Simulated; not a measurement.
## Band gap of BAs (honeycomb monolayer) from density functionals to GW

Aim: the gap of BAs (honeycomb monolayer) at several levels of theory on one structure, with the time that each takes.

Main program and level: unnamed code; density functionals, hybrids and G0W0, plane waves, PAW.

Most raw output is cut from this account.

In doubt: masses and optical values from hybrid runs of this build are listed as unsure (step 7), which bears on the screening that GW takes from such a start.

## 1. Set-up

The cell holds 2 atoms: 1 B and 1 As. Its edges and angles: a = 3.384 Å, b = 3.384 Å, c = 23.200 Å, α = 90.0°, β = 90.0°, γ = 120.0°. Vacuum lies along c.

The structure was relaxed with PBE. The runs that relaxed it are not among those shown. The default PAW set here is soft_2. Its files were made with PBE. The Coulomb interaction is cut off across the vacuum.

## 2. PBE on the 6×6×1 mesh

Levels along a band path and on the mesh show where this functional puts the band edges.

This step: DFT, PBE, plane waves, PAW.

Input file input.yaml:

```yaml
crystal:
  lattice:
    - [3.3844929256, 0.0, 0.0]
    - [-1.6922464628, 2.9310568525, 0.0]
    - [0.0, 0.0, 23.2]
  atoms:
    - { symbol: B, position: [0.3333333333, 0.6666666667, 0.4998895178] }
    - { symbol: As, position: [0.6666666667, 0.3333333333, 0.5001104822] }
  periodic: [true, true, false]
kpoints:
  mp_grid: { grid: [6, 6, 1] }
  band_path:
    path:
      - [0, 0, 0]
      - [0.5, 0, 0]
      - [0.3333333333333, 0.3333333333333, 0]
      - [0, 0, 0]
    npoints: 10
hamiltonian:
  xc: pbe
scf:
  occupations: { method: fermi_dirac, width: 0.02 }
  n_extra_bands: 4
output:
  eigenvalues: true
  write_density: true
  write_potential: true
  elf: true
  volumetric_format: npy
```

Launch:

```console
dft run input.yaml --threads 3 --pin off --max-ram 92160MiB --backend cuda --events-out ev --progress --plain --runs-dir out --devices 1 --max-vram 13GiB  # rebuilt from the run's record
```

Run time: 7.4 s. Hardware: 1 × NVIDIA H100 80GB HBM3 (shared by 6 runs) with 3 threads of AMD EPYC 7R13 (Zen 3), shared host; peak memory 0.97 GiB; 14 s of CPU time.

Numbers from this step:

| Item | Value |
| --- | --- |
| filled bands | 9 |
| gap | 0.7407 eV |
| valence top at | K |
| conduction bottom at | K |
| least direct gap | 0.7407 eV |
| cell height | 23.2 Å |
| thickness between outer atoms | 0.005126 Å |
| ionisation potential (top face) | 4.900 eV |
| electron affinity (top face) | 4.159 eV |

Over mesh and path the gap is 0.741 eV, direct, at k = (0.333, 0.333, 0.000). The program's warnings for this run: xc potential rough in thin density.

## 3. PBE+SOC on the 9×9×1 mesh

This run has two-component orbitals with spin-orbit coupling.

This step: DFT, PBE with spin-orbit coupling, plane waves, PAW.

input.yaml, as its differences from that of step 2:

```diff
@@ -10,3 +10,3 @@
 kpoints:
-  mp_grid: { grid: [6, 6, 1] }
+  mp_grid: { grid: [9, 9, 1] }
   band_path:
@@ -22,3 +22,6 @@
   occupations: { method: fermi_dirac, width: 0.02 }
-  n_extra_bands: 4
+  n_extra_bands: 8
+magnetization:
+  noncollinear: true
+  spin_orbit: true
 output:
```

The job ended after 9.2 s (1 × NVIDIA H100 80GB HBM3 (shared by 6 runs) with 3 threads; peak memory 1.1 GiB; 12 s of CPU time).

Numbers from this step:

* filled bands: 18
* gap: 0.7539 eV
* valence top at: K
* conduction bottom at: K
* least direct gap: 0.7539 eV
* cell height: 23.2 Å
* thickness between outer atoms: 0.005126 Å
* ionisation potential (top face): 4.906 eV
* electron affinity (top face): 4.152 eV

Over mesh and path the gap is 0.754 eV, direct, at k = (0.333, 0.333, 0.000). PBE+SOC against PBE: 0.754 − 0.741 = +0.013 eV. The runs also differ in mesh (6×6×1 and 9×9×1), so how much of this comes from spin-orbit coupling alone is not known. The program's warnings for this run: xc potential rough in thin density.

## 4. HSE06 on the 6×6×1 mesh

HSE06 mixes in a quarter of exact exchange at short range.

This step: DFT, HSE06, plane waves, PAW.

Input file input.yaml:

```yaml
crystal:
  lattice:
    - [3.3844929256, 0.0, 0.0]
    - [-1.6922464628, 2.9310568525, 0.0]
    - [0.0, 0.0, 23.2]
  atoms:
    - { symbol: B, position: [0.3333333333, 0.6666666667, 0.4998895178] }
    - { symbol: As, position: [0.6666666667, 0.3333333333, 0.5001104822] }
  periodic: [true, true, false]
kpoints:
  mp_grid: { grid: [6, 6, 1] }
  band_path:
    path: [[0.0, 0.0, 0.0], [0.5, 0.0, 0.0], [0.3333333333, 0.3333333333, 0.0]]
    npoints: 1
hamiltonian:
  xc: hse06
scf:
  occupations: { method: fixed }
  n_extra_bands: 4
  convergence: { dr2_threshold: 1.0e-10 }
output:
  eigenvalues: true
```

Elapsed: 18 s, on 1 × NVIDIA H100 80GB HBM3 (shared by 6 runs) with 3 threads; peak memory 1.4 GiB; 18 s of CPU time.

This step gave:

- gap: 1.172 eV
- valence top at: K
- conduction bottom at: K
- least direct gap: 1.172 eV
- ionisation potential (top face): 5.217 eV
- electron affinity (top face): 4.045 eV
- exact-exchange fraction: 0.25

Over mesh and listed points the gap is 1.172 eV, direct, at k = (0.333, 0.333, 0.000). HSE06 against PBE: 1.172 − 0.741 = +0.431 eV, with the same mesh, files and cutoff, and both edges at the same k points.

## 5. PBE0 on the 6×6×1 mesh

PBE0 mixes in a quarter of exact exchange at all distances.

This step: DFT, PBE0, plane waves, PAW.

input.yaml, as its differences from that of step 4:

```diff
@@ -15,3 +15,3 @@
 hamiltonian:
-  xc: hse06
+  xc: pbe0
 scf:
@@ -19,3 +19,2 @@
   n_extra_bands: 4
-  convergence: { dr2_threshold: 1.0e-10 }
 output:
```

It took 11 s on 1 × NVIDIA H100 80GB HBM3 (shared by 6 runs) with 3 threads; peak memory 1.4 GiB; 15 s of CPU time.

Numbers from this step:

```
gap                             : 1.758 eV
valence top at                  : K
conduction bottom at            : K
least direct gap                : 1.758 eV
ionisation potential (top face) : 5.514 eV
electron affinity (top face)    : 3.756 eV
exact-exchange fraction         : 0.25
```

Over mesh and listed points the gap is 1.758 eV, direct, at k = (0.333, 0.333, 0.000). PBE0 against HSE06: 1.758 − 1.172 = +0.586 eV, with the same mesh, files and cutoff, and both edges at the same k points.

## 6. G0W0@PBE, 9×9×1 mesh, 602 empty bands, screening to 110 eV

G0W0 replaces the xc potential by a self-energy built once from the orbitals of the start. Levels are corrected in the window of bands that the input names, at points of the mesh.

This step: G0W0 on PBE, plane waves, PAW.

Input file input.yaml:

```yaml
crystal:
  lattice:
    - [3.3844929256, 0.0, 0.0]
    - [-1.6922464628, 2.9310568525, 0.0]
    - [0.0, 0.0, 23.2]
  atoms:
    - { symbol: B, position: [0.3333333333, 0.6666666667, 0.4998895178] }
    - { symbol: As, position: [0.6666666667, 0.3333333333, 0.5001104822] }
  periodic: [true, true, false]
kpoints:
  mp_grid: { grid: [9, 9, 1] }
hamiltonian:
  xc: pbe
scf:
  occupations: { method: fixed }
  convergence: { dr2_threshold: 1.0e-10 }
gw:
  n_empty_bands: 602
  ecut_chi: 110.0
  qp_bands: [v2, c2]
  qp_kpoints: band_edges
  screening: { model: contour_deformation }
```

Wall time 55 s (1 × NVIDIA H100 80GB HBM3 (shared by 6 runs) with 3 threads); peak memory 2.6 GiB; 98 s of CPU time.

This step gave:

```
bands summed                                    : 611
plane waves in the screening matrix             : 573
G0W0 gap over the corrected points              : 1.327 eV
k of the valence top                            : 0.3333, 0.3333, 0
k of the conduction bottom                      : 0.3333, 0.3333, 0
starting gap on the mesh                        : 0.7554 eV
Z at the valence top                            : 0.6369
Z at the conduction bottom                      : 0.6292
least direct G0W0 gap over the corrected points : 1.327 eV
```

Over 8 of 12 irreducible mesh points the G0W0 gap is 1.327 eV, direct, at k = (0.333, 0.333, 0.000). The PBE gap of this run on the mesh is 0.755 eV. The two states that bound the G0W0 gap lie that far apart at the start, so the correction of the gap is 1.327 − 0.755 = +0.572 eV. The program marks 6 of the 32 corrected levels as in doubt (Z under floor), neither edge state among them.

## 7. G0W0@HSE06, 9×9×1 mesh, 280 empty bands, screening to 66 eV

This step: G0W0 on HSE06, plane waves, PAW.

input.yaml, as its differences from that of step 6:

```diff
@@ -12,9 +12,8 @@
 hamiltonian:
-  xc: pbe
+  xc: hse06
 scf:
   occupations: { method: fixed }
-  convergence: { dr2_threshold: 1.0e-10 }
 gw:
-  n_empty_bands: 602
-  ecut_chi: 110.0
+  n_empty_bands: 280
+  ecut_chi: 66.0
   qp_bands: [v2, c2]
```

It took 78 s on 1 × NVIDIA H100 80GB HBM3 (shared by 6 runs) with 3 threads; peak memory 2.1 GiB; 1.8 min of CPU time.

This step gave:

```yaml
bands_summed: 289
plane_waves_in_the_screening_matrix: 271
g0w0_gap_over_the_corrected_points: 1.686 eV
k_of_the_valence_top: 0.3333, 0.3333, 0
k_of_the_conduction_bottom: 0.3333, 0.3333, 0
starting_gap_on_the_mesh: 1.163 eV
z_at_the_valence_top: 0.7096
z_at_the_conduction_bottom: 0.7025
least_direct_g0w0_gap_over_the_corrected_points: 1.686 eV
```

Over 8 of 12 irreducible mesh points the G0W0 gap is 1.686 eV, direct, at k = (0.333, 0.333, 0.000). The HSE06 gap of this run on the mesh is 1.163 eV. The two states that bound the G0W0 gap lie that far apart at the start, so the correction of the gap is 1.686 − 1.163 = +0.523 eV. G0W0@HSE06 against G0W0@PBE with 289 bands (a further run, in the table below): 1.686 − 1.307 = +0.379 eV, with the same mesh, files and cutoffs, and both edges at the same k points.

## 8. All levels together

Each gap is the least one over the points named; times are wall times on shared hosts, not benchmarks. A G0W0 time includes the run's own self-consistent start. Runs with listed points see these and the mesh alone, so an edge that moves elsewhere is missed. Rows marked * are further runs, not shown as steps, whose inputs differ from the G0W0 step on the same start in the columns given; solver thresholds can differ too.

```
     level     mesh       files, cutoff  bands summed, screening                            points  gap (eV)            valence top      conduction bottom  least direct gap (eV)     time
       PBE    6×6×1  soft_2 PAW, 420 eV                        -                     mesh and path     0.741  (0.333, 0.333, 0.000)  (0.333, 0.333, 0.000)                  0.741    7.4 s
   PBE+SOC    9×9×1  soft_2 PAW, 420 eV                        -                     mesh and path     0.754  (0.333, 0.333, 0.000)  (0.333, 0.333, 0.000)                  0.754    9.2 s
     HSE06    6×6×1  soft_2 PAW, 420 eV                        -            mesh and listed points     1.172  (0.333, 0.333, 0.000)  (0.333, 0.333, 0.000)                  1.172     18 s
      PBE0    6×6×1  soft_2 PAW, 420 eV                        -            mesh and listed points     1.758  (0.333, 0.333, 0.000)  (0.333, 0.333, 0.000)                  1.758     11 s
 G0W0@PBE*    9×9×1  soft_2 PAW, 420 eV               108, 33 eV   8 of 12 irreducible mesh points     1.289  (0.333, 0.333, 0.000)  (0.333, 0.333, 0.000)                  1.289     20 s
 G0W0@PBE*    9×9×1  soft_2 PAW, 420 eV               289, 66 eV   8 of 12 irreducible mesh points     1.307  (0.333, 0.333, 0.000)  (0.333, 0.333, 0.000)                  1.307     49 s
  G0W0@PBE    9×9×1  soft_2 PAW, 420 eV              611, 110 eV   8 of 12 irreducible mesh points     1.327  (0.333, 0.333, 0.000)  (0.333, 0.333, 0.000)                  1.327     55 s
 G0W0@PBE*    9×9×1  soft_2 PAW, 420 eV             1116, 165 eV   8 of 12 irreducible mesh points     1.332  (0.333, 0.333, 0.000)  (0.333, 0.333, 0.000)                  1.332  2.6 min
 G0W0@PBE*  12×12×1  soft_2 PAW, 420 eV               289, 66 eV  10 of 19 irreducible mesh points     1.381  (0.333, 0.333, 0.000)  (0.333, 0.333, 0.000)                  1.381     62 s
 G0W0@PBE*    3×3×1  soft_2 PAW, 420 eV               289, 66 eV     all 3 irreducible mesh points     0.729  (0.333, 0.333, 0.000)  (0.333, 0.333, 0.000)                  0.729     10 s
G0W0@HSE06    9×9×1  soft_2 PAW, 420 eV               289, 66 eV   8 of 12 irreducible mesh points     1.686  (0.333, 0.333, 0.000)  (0.333, 0.333, 0.000)                  1.686     78 s
```

## 9. Results

```yaml
pbe_over_mesh_and_path: 0.741 eV
pbe_soc_over_mesh_and_path: 0.754 eV
hse06_over_mesh_and_listed_points: 1.172 eV
pbe0_over_mesh_and_listed_points: 1.758 eV
g0w0_pbe_611_bands_9x9x1_over_8_of_12_irreducible_mesh_points: 1.327 eV
g0w0_hse06_over_8_of_12_irreducible_mesh_points: 1.686 eV
known_limits: finite bands, screening cutoff and k mesh; no spin-orbit coupling in G0W0; screening cutoff under 40 eV in some runs; crude mesh
```

What this shows: The rows run from 0.729 eV (G0W0@PBE (289 bands, 3×3×1)) to 1.758 eV (PBE0). They differ in mesh, bands and screening cutoff of G0W0 and the points over which the gap was sought as well as in level, so only pairs that share these are like for like. HSE06 against PBE: 1.172 − 0.741 = +0.431 eV, with the same mesh, files and cutoff, and both edges at the same k points. PBE0 against HSE06: 1.758 − 1.172 = +0.586 eV, with the same mesh, files and cutoff, and both edges at the same k points. G0W0@HSE06 against G0W0@PBE with 289 bands: 1.686 − 1.307 = +0.379 eV, with the same mesh, files and cutoffs, and both edges at the same k points. G0W0@PBE (611 bands, 9×9×1) moves the gap of its own start on the mesh by 1.327 − 0.755 = +0.572 eV, between the same two levels. Both edges that PBE shows over mesh and path lie at k points where levels were corrected. Levels at other points were not corrected, so a lower G0W0 gap elsewhere in the zone is not ruled out. G0W0@HSE06 moves the gap of its own start on the mesh by 1.686 − 1.163 = +0.523 eV, between the same two levels. Both edges that HSE06 shows over mesh and listed points lie at k points where levels were corrected. Levels at other points were not corrected, so a lower G0W0 gap elsewhere in the zone is not ruled out. What spin-orbit coupling does to the G0W0 levels was not computed, so no sum with the G0W0 gap is formed. For G0W0@PBE: from 108 bands and 33 eV to 1116 bands and 165 eV the gap moves by 1.332 − 1.289 = +0.043 eV (rung by rung 1.289, 1.307, 1.327, 1.332 eV); bands and screening cutoff rise together, so their parts are not told apart. A line in one over the bands through the two highest rungs gives 1.332 + (1.332 − 1.327) × 611 / (1116 − 611) = 1.338 eV, and through the pair below 1.327 + (1.327 − 1.307) × 289 / (611 − 289) = 1.345 eV. The two agree within 0.03 eV and the same two states bound the gap in each rung, so 1.338 eV is taken as an estimate of the limit on this mesh. The other G0W0 rows are shown at one basis each (289 bands), so their distance from the limit is not known here. With the 12×12×1 mesh in place of the 9×9×1 mesh and all else as in the G0W0@PBE row with 289 bands, the gap differs by 1.381 − 1.307 = +0.074 eV, and that of the start by 0.759 − 0.755 = +0.004 eV. With the 3×3×1 mesh in place of the 9×9×1 mesh and all else as in the G0W0@PBE row with 289 bands, the gap differs by 0.729 − 1.307 = −0.578 eV, and that of the start by 0.624 − 0.755 = −0.131 eV. For G0W0@PBE (611 bands, 9×9×1): the program marks 6 of the 32 corrected levels as in doubt (Z under floor), neither edge state among them. The G0W0 runs are scalar-relativistic. G0W0 is shown with one set of atomic data (soft_2 PAW), so the error from the files is not known here. A screening cutoff under 40 eV is crude: G0W0@PBE with 108 bands at 33 eV. The 3×3×1 mesh is crude for this cell: the images of its supercell lie only 10 Å apart.

[Paths, hosts, dates, memory and timing lines, banners, echoed tables and standing remarks are left out of the program output.]

[Logs are printed without paths, hosts, clocks, repeated set-up lines and the standing remarks that a program may print on its own settings, such as how far it seeks lower states.]

[Runs of the session that timed out or met a known fault of the program may be left out.]

[Cells called generated may have been cut or substituted from an entry of the Crystallography Open Database or the Materials Project.]

[Hosts, paths, dates, database ids (printed as entryN), source tags and the programs' standing remarks are cut or masked in the printed files.]
